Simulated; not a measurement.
**TeMoS monolayer, Janus under biaxial strain in the plane of the sheet**

Aim: how do the optical modes of TeMoS monolayer, Janus shift and split under this strain?

Program: an electronic-structure code. Level of theory: DFT PBEsol, scalar-relativistic, plane waves, PAW; PAW set soft_1. Results are calculated unless marked as measured.

## Step 1: The structure

The cell holds 3 atoms: 1 Mo, 1 S and 1 Te. Cell: a = 3.300 Å, b = 3.300 Å, c = 30.400 Å, α = 90.0°, β = 90.0°, γ = 120.0°. Vacuum lies along c. The height across the vacuum is the one that the program set for its solve, not the one typed.

## Step 2: A rough relaxation first

A rough relaxation comes first, because large forces or stress need no tight tolerances yet. The program lengthens the typed cell of 20.0 Å along the normal to 30.4 Å, as its cut-off of the electrostatics needs, and moves no atom.

Contents of input.yaml:

```yaml
crystal:
  lattice:
    - [3.3, 0.0, 0.0]
    - [-1.65, 2.85788, 0.0]
    - [0.0, 0.0, 20.0]
  atoms:
    - { symbol: Mo, position: [0.333333, 0.666667, 0.5] }
    - { symbol: S, position: [0.666667, 0.333333, 0.58] }
    - { symbol: Te, position: [0.666667, 0.333333, 0.415] }
  periodic: [true, true, false]
kpoints:
  mp_grid: { grid: [9, 9, 1] }
hamiltonian:
  xc: pbesol
  pseudopotentials: { kind: paw, paw: { folder: soft_1 }, xc_functional: pbe }
scf:
  occupations: { method: gaussian, width: 0.1 }
output:
  forces: true
  stress: true
  eigenvalues: true
relax:
  adjacent_minimum: "off"
  f_tol: 0.05
  max_steps: 80
  cell: { stress_2d_tol: 0.02 }
```

The run is started by

```console
$ dft run input.yaml --threads 4 --pin off --max-ram 16384MiB --backend cpu --events-out ev --progress --plain --runs-dir out
```

Numbers of over 12 decimals in the logs are rounded to 6 here.

Log:

```text
[...]
F+E_penalty+E_count = -12685.63360382 eV   max|allowed force component| = 1.986e-2 eV/Å   (the final SCF, on the basis selected at the relaxed cell)
  cell:  # Å, volume = 289.1226 Å³
    - [3.313896, 0, 0]
    - [-1.656948, 2.869919, 0]
    - [0, 0, 30.4]
  atoms:
    - { symbol: Mo, position: [0.333333, 0.666667, 0.332563] }
    - { symbol: S, position: [0.666667, 0.333333, 0.380895] }
    - { symbol: Te, position: [0.666667, 0.333333, 0.270095] }
[key lines of the parts left out:]
SCF converged after 8 iterations
Free energy (F): -12685.633604 eV
Fermi energy:    -4.621688 eV
P = ½ c Tr σ = -0.0161 N/m
```

It took 9.1 s on 4 threads of Intel Xeon 6975P-C (Granite Rapids), shared host; peak memory 0.65 GiB; 32 s of CPU time.

Relaxation path:

```csv
step,energy less that of the first step (eV),largest force component (eV/Å),volume (Å³)
1,0.0000,4.6964,286.70
2,-0.2189,2.0593,290.14
3,-0.3823,0.6418,290.73
4,-0.3959,0.2347,288.82
5,-0.3979,0.0199,289.12
6*,-0.3980,0.0199,289.12
```

Relaxation steps marked * repeat the geometry before them on a plane-wave basis chosen anew for their cell, so energy and pressure can jump there.

The run keeps the 6 symmetry operations that it works with, so distortions that break them were not tested.

```csv
cell as run,before,after,change
a (Å),3.300,3.314,+0.4 %
b (Å),3.300,3.314,+0.4 %
```

The atoms that moved most (Å, along periodic axes as changes of fractional coordinates times the final cell, across vacuum about the mean position):

```
atom     dx     dy      dz  length
 Mo1  0.000  0.000   0.110   0.110
 Te3  0.000  0.000  -0.089   0.089
  S2  0.000  0.000  -0.021   0.021
```

The relaxed structure:

```cif
data_structure
_symmetry_space_group_name_H-M 'P 1'
_symmetry_Int_Tables_number 1
_cell_length_a 3.3139
_cell_length_b 3.3139
_cell_length_c 30.4000
_cell_angle_alpha 90.000
_cell_angle_beta 90.000
_cell_angle_gamma 120.000
_cell_volume 289.12
loop_
_atom_site_label
_atom_site_type_symbol
_atom_site_fract_x
_atom_site_fract_y
_atom_site_fract_z
_atom_site_occupancy
Mo1 Mo 0.33333 0.66667 0.33256 1
S2 S 0.66667 0.33333 0.38089 1
Te3 Te 0.66667 0.33333 0.27009 1
```

Numbers from this step:

- gap on the k-mesh: 1.179 eV
- area per atom: 3.17 Å²

The relaxation ends with a largest force component of 0.020 eV/Å.

## Step 3: Bringing the structure to rest

The cell and atoms are relaxed, since residual forces and stress would shift the frequencies.

input.yaml, the sections that differ from step 2:

```yaml
crystal:
  lattice:
    - [3.313896498, 0.0, 0.0]
    - [-1.656948249, 2.8699185528, 0.0]
    - [0.0, 0.0, 30.4]
  atoms:
    - { symbol: Mo, position: [0.3333333333, 0.6666666667, 0.3325630767] }
    - { symbol: S, position: [0.6666666667, 0.3333333333, 0.3808948008] }
    - { symbol: Te, position: [0.6666666667, 0.3333333333, 0.2700947541] }
  periodic: [true, true, false]
scf:
  occupations: { method: gaussian, width: 0.02 }
relax:
  adjacent_minimum: "off"
  f_tol: 0.005
  max_steps: 80
  cell: { stress_2d_tol: 0.02 }
# kpoints, hamiltonian, output: as in step 2
```

Log:

```text
[...]
Crystal: 3 atoms, lattice volume = 289.123 Å³
Basis set: ecut = 420 eV, 5753 PW (Γ), exchange–correlation on 48×48×432 points (8 copies of the dense FFT grid, shifted against one another)
Bands: 22, of which v1, the nominal top of the filled ones, is band 18 counted from 1 (17 counted from 0)
Symmetry: 6 space group operations
[...]
k-points: 12 of 81 (time reversal used)
[...]
° read free of the cell's end (the report's vacuum.weakly_bound_levels)
--- Relaxed structure (3 steps of the walk, 2 accepted, 1 SCFs on fresh bases) ---
[...]
cell:  # Å, volume = 289.1971 Å³
    - [3.314323, 0.0, 0]
    - [-1.657162, 2.870288, 0]
    - [0, 0, 30.4]
  atoms:
    - { symbol: Mo, position: [0.333333, 0.666667, 0.332551] }
    - { symbol: S, position: [0.666667, 0.333333, 0.380863] }
    - { symbol: Te, position: [0.666667, 0.333333, 0.270138] }
[key lines of the parts left out:]
SCF converged after 8 iterations
Free energy (F): -12685.633624 eV
Fermi energy:    -4.620695 eV
P = ½ c Tr σ = -0.0014 N/m
```

Wall time 6 s (4 threads); peak memory 0.65 GiB; 22 s of CPU time.

Little changed from the start: no atom moved by 0.005 Å and no cell edge by 0.1 %.

This step gave:

```
gap on the k-mesh : 1.174 eV
area per atom     : 3.171 Å²
```

## Step 4: Tight relaxation

Phonons need small forces and stress, so the relaxation is finished with tight tolerances on 9×9×1 k points.

Contents of input.yaml:

```yaml
crystal:
  lattice:
    - [3.3143230745, 0.0, 0.0]
    - [-1.6571615372, 2.8702879788, 0.0]
    - [0.0, 0.0, 30.4]
  atoms:
    - { symbol: Mo, position: [0.3333333333, 0.6666666667, 0.3325514139] }
    - { symbol: S, position: [0.6666666667, 0.3333333333, 0.380863399] }
    - { symbol: Te, position: [0.6666666667, 0.3333333333, 0.2701378187] }
  periodic: [true, true, false]
kpoints:
  mp_grid: { grid: [9, 9, 1] }
hamiltonian:
  xc: pbesol
  pseudopotentials: { kind: paw, paw: { folder: soft_1 }, xc_functional: pbe }
scf:
  occupations: { method: fixed }
output:
  forces: true
  stress: true
  eigenvalues: true
  write_density: true
  write_potential: true
  elf: true
  volumetric_format: npy
relax:
  adjacent_minimum: "off"
  f_tol: 0.001
  max_steps: 60
  cell: { stress_2d_tol: 0.002 }
```

Log:

```text
[...]
Crystal: 3 atoms, lattice volume = 289.197 Å³
Basis set: ecut = 420 eV, 5753 PW (Γ), exchange–correlation on 48×48×432 points (8 copies of the dense FFT grid, shifted against one another)
Bands: 22, of which v1, the nominal top of the filled ones, is band 18 counted from 1 (17 counted from 0)
Symmetry: 6 space group operations
[...]
k-points: 12 of 81 (time reversal used)
[...]
--- Relaxed structure (1 steps of the walk, 1 accepted, 1 SCFs on fresh bases) ---
[...]
cell:  # Å, volume = 289.1971 Å³
    - [3.314323, -2.886754408753163e-11, 0.0]
    - [-1.657162, 2.870288, 0.0]
    - [0.0, 0.0, 30.4]
  atoms:
    - { symbol: Mo, position: [0.333333, 0.666667, 0.332551] }
    - { symbol: S, position: [0.666667, 0.333333, 0.380863399] }
    - { symbol: Te, position: [0.666667, 0.333333, 0.270138] }
[key lines of the parts left out:]
SCF converged after 10 iterations
Free energy (F): -12685.633624 eV
Fermi energy:    -5.207448 eV
P = ½ c Tr σ = -0.0014 N/m
```

Elapsed: 4.1 s, on 4 threads; peak memory 0.64 GiB; 15 s of CPU time.

Little changed from the start: no atom moved by 0.005 Å and no cell edge by 0.1 %.

Valence density in the ac plane at fractional y = 0.333, with atoms of S and Te within 0.2 Å of it. It is the smooth field of the valence electrons, not physical close to the nuclei.

Ten steps, logarithmic in the rise over the least value, from '0' (0 e/Å³) to '9' (11 e/Å³), each cell a mean:
```
00000000000000000
00000000000000000
00000000000000000
00000000000000000
00000000000000000
00000000000000000
00000000000000000
00000000000000000
00000000000000000
00000000000000000
00000000000000000
00000000000000000
00000000000000000
00000000011111100
21111223444444443
33333333344444433
33333333334444333
32222234689999754
10000011223332221
00000000000000000
00000000000000000
00000000000000000
00000000000000000
00000000000000000
```
Columns run along a (3.3 Å), rows up along c (30.4 Å). Atoms in or near the plane, at fractional coordinates: S at (0.67, 0.38), Te at (0.67, 0.27).

ELF in the ac plane at fractional y = 0.333, with atoms of S and Te within 0.2 Å of it. It is the smooth field of the valence electrons, not physical close to the nuclei.

Values, 24 rows by 14 columns, each cell a mean:
```
0.00 0.00 0.00 0.00 0.00 0.00 0.00 0.00 0.00 0.00 0.00 0.00 0.00 0.00
0.00 0.00 0.00 0.00 0.00 0.00 0.00 0.00 0.00 0.00 0.00 0.00 0.00 0.00
0.00 0.00 0.00 0.00 0.00 0.00 0.00 0.00 0.00 0.00 0.00 0.00 0.00 0.00
0.00 0.00 0.00 0.00 0.00 0.00 0.00 0.00 0.00 0.00 0.00 0.00 0.00 0.00
0.00 0.00 0.00 0.00 0.00 0.00 0.00 0.00 0.00 0.00 0.00 0.00 0.00 0.00
0.00 0.00 0.00 0.00 0.00 0.00 0.00 0.00 0.00 0.00 0.00 0.00 0.00 0.00
0.00 0.00 0.00 0.00 0.00 0.00 0.00 0.00 0.00 0.00 0.00 0.00 0.00 0.00
0.00 0.00 0.00 0.00 0.00 0.00 0.00 0.00 0.00 0.00 0.00 0.00 0.00 0.00
0.00 0.00 0.00 0.00 0.00 0.00 0.00 0.00 0.00 0.00 0.00 0.00 0.00 0.00
0.00 0.00 0.00 0.00 0.00 0.00 0.00 0.00 0.00 0.00 0.00 0.00 0.00 0.00
0.00 0.00 0.00 0.00 0.00 0.00 0.00 0.00 0.00 0.00 0.00 0.00 0.00 0.00
0.00 0.00 0.00 0.00 0.00 0.00 0.00 0.00 0.00 0.00 0.00 0.00 0.00 0.00
0.00 0.00 0.00 0.00 0.00 0.01 0.02 0.04 0.06 0.07 0.07 0.05 0.03 0.01
0.15 0.04 0.01 0.02 0.09 0.28 0.47 0.61 0.68 0.71 0.70 0.65 0.55 0.38
0.58 0.28 0.12 0.17 0.43 0.73 0.83 0.76 0.56 0.45 0.49 0.66 0.82 0.80
0.31 0.24 0.22 0.23 0.28 0.40 0.51 0.56 0.53 0.47 0.49 0.55 0.55 0.46
0.33 0.25 0.22 0.23 0.30 0.37 0.40 0.38 0.34 0.32 0.33 0.36 0.40 0.40
0.53 0.41 0.28 0.33 0.49 0.52 0.43 0.27 0.14 0.09 0.11 0.20 0.35 0.48
0.40 0.18 0.08 0.11 0.28 0.54 0.69 0.74 0.75 0.74 0.75 0.75 0.72 0.63
0.03 0.01 0.01 0.01 0.02 0.07 0.14 0.23 0.29 0.32 0.31 0.26 0.19 0.10
0.00 0.00 0.00 0.00 0.00 0.00 0.00 0.00 0.01 0.01 0.01 0.00 0.00 0.00
0.00 0.00 0.00 0.00 0.00 0.00 0.00 0.00 0.00 0.00 0.00 0.00 0.00 0.00
0.00 0.00 0.00 0.00 0.00 0.00 0.00 0.00 0.00 0.00 0.00 0.00 0.00 0.00
0.00 0.00 0.00 0.00 0.00 0.00 0.00 0.00 0.00 0.00 0.00 0.00 0.00 0.00
```
Columns run along a (3.3 Å), rows up along c (30.4 Å). Atoms in or near the plane, at fractional coordinates: S at (0.67, 0.38), Te at (0.67, 0.27).

Electrostatic potential energy in the ac plane at fractional y = 0.333, with atoms of S and Te within 0.2 Å of it. With pseudopotentials it is smooth inside the atoms' cores, unlike the true potential.

Values in eV, 24 rows by 14 columns, each cell a mean:
```
 -1  -1  -1  -1  -1  -1  -1  -1  -1  -1  -1  -1  -1  -1
 -1  -1  -1  -1  -1  -1  -1  -1  -1  -1  -1  -1  -1  -1
 -1  -1  -1  -1  -1  -1  -1  -1  -1  -1  -1  -1  -1  -1
 -1  -1  -1  -1  -1  -1  -1  -1  -1  -1  -1  -1  -1  -1
  0   0   0   0   0   0   0   0   0   0   0   0   0   0
  1   1   1   1   1   1   1   1   1   1   1   1   1   1
  1   1   1   1   1   1   1   1   1   1   1   1   1   1
  1   1   1   1   1   1   1   1   1   1   1   1   1   1
  1   1   1   1   1   1   1   1   1   1   1   1   1   1
  1   1   1   1   1   1   1   1   1   1   1   1   1   1
  1   1   1   1   1   1   1   1   1   1   1   1   1   1
  1   1   1   1   1   1   1   1   1   1   1   1   1   1
  1   1   1   1   1   1   1   1   1   1   1   1   1   1
  0   0   0   0   0   0   0   0  -1  -1  -1  -1   0   0
 -4  -2  -1  -2  -3  -7 -17 -26 -29 -30 -29 -28 -22 -11
 -9 -12 -13 -13 -11  -9 -10 -14 -17 -18 -18 -16 -12  -9
 -9 -10 -12 -11 -10  -9 -11 -14 -15 -16 -16 -15 -12 -10
-11  -6  -4  -5  -8 -18 -31 -29 -16  -9 -11 -23 -32 -26
 -3  -2  -2  -2  -2  -3  -5  -8 -10 -11 -11  -9  -6  -4
 -1  -1  -1  -1  -1  -1  -1  -1  -1  -1  -1  -1  -1  -1
 -1  -1  -1  -1  -1  -1  -1  -1  -1  -1  -1  -1  -1  -1
 -1  -1  -1  -1  -1  -1  -1  -1  -1  -1  -1  -1  -1  -1
 -1  -1  -1  -1  -1  -1  -1  -1  -1  -1  -1  -1  -1  -1
 -1  -1  -1  -1  -1  -1  -1  -1  -1  -1  -1  -1  -1  -1
```
Columns run along a (3.3 Å; values clipped at the 3rd and 97th percentile), rows up along c (30.4 Å). Atoms in or near the plane, at fractional coordinates: S at (0.67, 0.38), Te at (0.67, 0.27).

The largest force component left is 0.32 meV/Å, within the tolerances set.

## Step 5: Zone-centre response at rest

Phonons follow from the second derivative of the energy, found here by linear response.

The modes at rest are the reference of the series.

input.yaml, as its differences from that of step 4:

```diff
@@ -18,13 +18,4 @@
 output:
-  forces: true
-  stress: true
   eigenvalues: true
-  write_density: true
-  write_potential: true
-  elf: true
-  volumetric_format: npy
-relax:
-  adjacent_minimum: "off"
-  f_tol: 0.001
-  max_steps: 60
-  cell: { stress_2d_tol: 0.002 }
+phonons:
+  method: dfpt
```

Log:

```text
[...]
Crystal: 3 atoms, lattice volume = 289.197 Å³
Basis set: ecut = 420 eV, 5753 PW (Γ), exchange–correlation on 48×48×432 points (8 copies of the dense FFT grid, shifted against one another)
Bands: 22, of which v1, the nominal top of the filled ones, is band 18 counted from 1 (17 counted from 0)
Symmetry: 6 space group operations
k-points: 25 of 81 (irreducible under 2 space group operations, time reversal used)
[...]
SCF iter   1: F=—  HF=-12686.804622 eV  |F-HF|=—  |Δ(HF+E_count)|=         —  Δρ=3.14e-2  dr2=5.11e0  ethr=3.10e-3  ⟨swp⟩=7.6  Hψ=3346  notcnv=0  defer=45
[...]
SCF iter  15: F=-12685.633624 eV  HF=-12685.633624 eV  |F-HF|=3.82e-11  |Δ(HF+E_count)|=  3.09e-11  Δρ=2.23e-8  dr2=9.84e-12  ethr=1.00e-12  ⟨swp⟩=8.9  Hψ=3337  notcnv=0
SCF 1 converged in 15 iterations: F = -12685.633624 eV  dr2 = 9.84e-12
[...]
DFPT response loops at Γ: preconditioner auto → none (the input reference at scf.mixing.eps_inf says where Resta's filter doesn't serve); β = 0.50; Broyden in place of MSR1
SCF converged after 15 iterations
Free energy (F): -12685.633624 eV
[...]
Internal energy: -12685.633624 eV  (E = F + TS)
E sigma→0 (E₀):  -12685.633624 eV
Fermi energy:    -5.207451 eV
[...]
--- Band table (eV; the first three rows and the last of 25) ---
  k-point 0: bands = [... 14 lower, -7.8321, -6.1786, -6.1786, -5.2075, -2.5563, -2.5563, -1.4066, -1.4066]
  k-point 1: bands = [... 14 lower, -7.6703, -6.4364, -6.3195, -5.2653, -2.7886, -2.4849 (-2.4849°), -2.4340, -1.6290]
  k-point 2: bands = [... 14 lower, -7.8595, -6.9623, -6.3857, -5.7132, -3.6842, -2.8241, -2.6025, -1.5908]
  k-point 24: bands = [... 14 lower, -8.5015, -7.8355, -6.8510, -5.8195, -3.9555, -3.2308, -2.5615, -1.4525]
  ° read free of the cell's end (the report's vacuum.weakly_bound_levels)
--- Phonons (Γ-DFPT): 6 representative perturbations + reference, on 25 of 81 k-points (Σ response iterations 26) ---
  k mesh reduced under 2 symmetry operations, with k and −k counted as one. Each operation leaves every solved perturbation unchanged. A smaller set is not used because it would not reduce the number of displacements times k-points to solve
  ASR residual: 3.797e-5 → 0.000e0 eV/Å²; symmetrization residual: 3.513e-5 eV/Å²
  ASR residual per site (eV/Å²): 2.42e-5 2.73e-5 3.80e-5
  Γ frequencies (cm⁻¹): 0.00 0.00 0.00 162.15 162.15 231.85 336.82 336.82 416.91
  non-analytic LO–TO correction: not included (Born effective charges unavailable; polar crystals: no LO–TO splitting at Γ)
```

Wall time 19 s (4 threads); peak memory 1.1 GiB; 69 s of CPU time.

Reading the cycles: dr2 is the Hartree energy of the density residual (eV), the measure of convergence; HF is the Harris–Foulkes estimate of the energy, which meets the free energy F at convergence.

Numbers from this step:

```yaml
sum_rule_residual_before_enforcement: 3.80e-5 eV/Å²
point_group: 3m
highest_optical_mode_at_the_zone_centre_no_lo_to_term: 416.9 cm⁻¹
lowest_optical_zone_centre_mode: 162.2 cm⁻¹
```

Without the LO-TO term. Patterns of degenerate modes are one choice out of their space. Modes at Γ, with each element's share of the kinetic energy:

```
mode  frequency (cm⁻¹)  symmetry  Mo %  S %  Te %
   1               0.0  acoustic    38   13    50
   2               0.0  acoustic    38   13    50
   3               0.0  acoustic    38   13    50
   4             162.2         E    27   24    49
   5             162.2         E    27   24    49
   6             231.8        A1    32   18    50
   7             336.8         E    35   63     1
   8             336.8         E    35   63     1
   9             416.9        A1    30   69     0
```

Displacements in mode 5 (162.2 cm⁻¹), the largest set to 1:
```
Mo1 -0.61 -0.06  0.00
S2  -1.00 -0.09  0.00
Te3  0.71  0.06  0.00
```

Displacements in mode 9 (416.9 cm⁻¹), the largest set to 1:
```
Mo1  0.00  0.00 -0.38
S2   0.00  0.00  1.00
Te3  0.00  0.00  0.04
```

Before it was imposed, the acoustic sum rule was missed by 3.8e-5 eV/Å². Small misses are needed for a sound result but don't prove that mesh and cutoff are converged. The lowest optical mode is real, 162 cm⁻¹.

## Step 6: Relaxation of a member: biaxial strain of +5 % in the plane of the sheet

The cell takes a biaxial strain of +5 % in the plane of the sheet. The cell is held, and the atoms relax in it.

input.yaml, the sections that differ from step 5:

```yaml
crystal:
  lattice:
    - [3.4800392282, 0.0, 0.0]
    - [-1.7400196141, 3.0138023778, 0.0]
    - [0.0, 0.0, 30.4]
  atoms:
    - { symbol: Mo, position: [0.3333333333, 0.6666666667, 0.3324470856] }
    - { symbol: S, position: [0.6666666667, 0.3333333333, 0.3793231084] }
    - { symbol: Te, position: [0.6666666667, 0.3333333333, 0.2717824377] }
  periodic: [true, true, false]
scf:
  occupations: { method: gaussian, width: 0.02 }
output:
  forces: true
  stress: true
  eigenvalues: true
relax:
  adjacent_minimum: "off"
  f_tol: 0.001
  max_steps: 60
# kpoints, hamiltonian: as in step 5
# phonons: removed
```

Log:

```text
[...]
--- Relaxed structure (5 steps of the walk, 4 accepted, 0 SCFs on fresh bases) ---
  F+E_penalty+E_count = -12685.44743479 eV   max|allowed force component| = 4.331e-6 eV/Å
  cell:  # Å, volume = 318.8398 Å³
    - [3.480039, 0.0, 0.0]
    - [-1.740020, 3.013802, 0.0]
    - [0.0, 0.0, 30.4]
  atoms:
    - { symbol: Mo, position: [0.333333, 0.666667, 0.332425] }
    - { symbol: S, position: [0.666667, 0.333333, 0.378965] }
    - { symbol: Te, position: [0.666667, 0.333333, 0.272162] }
[key lines of the parts left out:]
SCF converged after 5 iterations
Free energy (F): -12685.447435 eV
Fermi energy:    -4.817091 eV
P = ½ c Tr σ = -5.6722 N/m
```

Wall time 6.8 s (4 threads); peak memory 0.67 GiB.

The steps of the relaxation:

```
step  energy less that of the first step (eV)  largest force component (eV/Å)
   1                                   0.0000                          0.1735
   2                                   0.0060                          0.4501
   3                                  -0.0019                          0.0175
   4                                  -0.0019                          0.0046
   5                                  -0.0019                          0.0000
```

Relaxation step 2 was tried and not accepted.

The run keeps the 6 symmetry operations that it works with, so distortions that break them were not tested.

The atoms that moved most (Å):

```
atom     dx     dy      dz  length
 Te3  0.000  0.000   0.012   0.012
  S2  0.000  0.000  -0.011   0.011
```

The relaxed structure:

```xyz
3
Lattice="3.4800 0.0000 0.0000 -1.7400 3.0138 0.0000 0.0000 0.0000 30.4000" Properties=species:S:1:pos:R:3
Mo    0.0000    2.0092   10.1057
S     1.7400    1.0046   11.5205
Te    1.7400    1.0046    8.2737
```

This step gave:

```
gap on the k-mesh : 0.3210 eV
area per atom     : 3.496 Å²
```

The largest force component left is 0.0085 meV/Å.

(Continued in part 2 of 2.)

[Logs are printed without paths, hosts, clocks, repeated set-up lines and the standing remarks that a program may print on its own settings, such as how far it seeks lower states.]

[Hosts, paths, dates, database ids (printed as entryN), source tags and the programs' standing remarks are cut or masked in the printed files.]
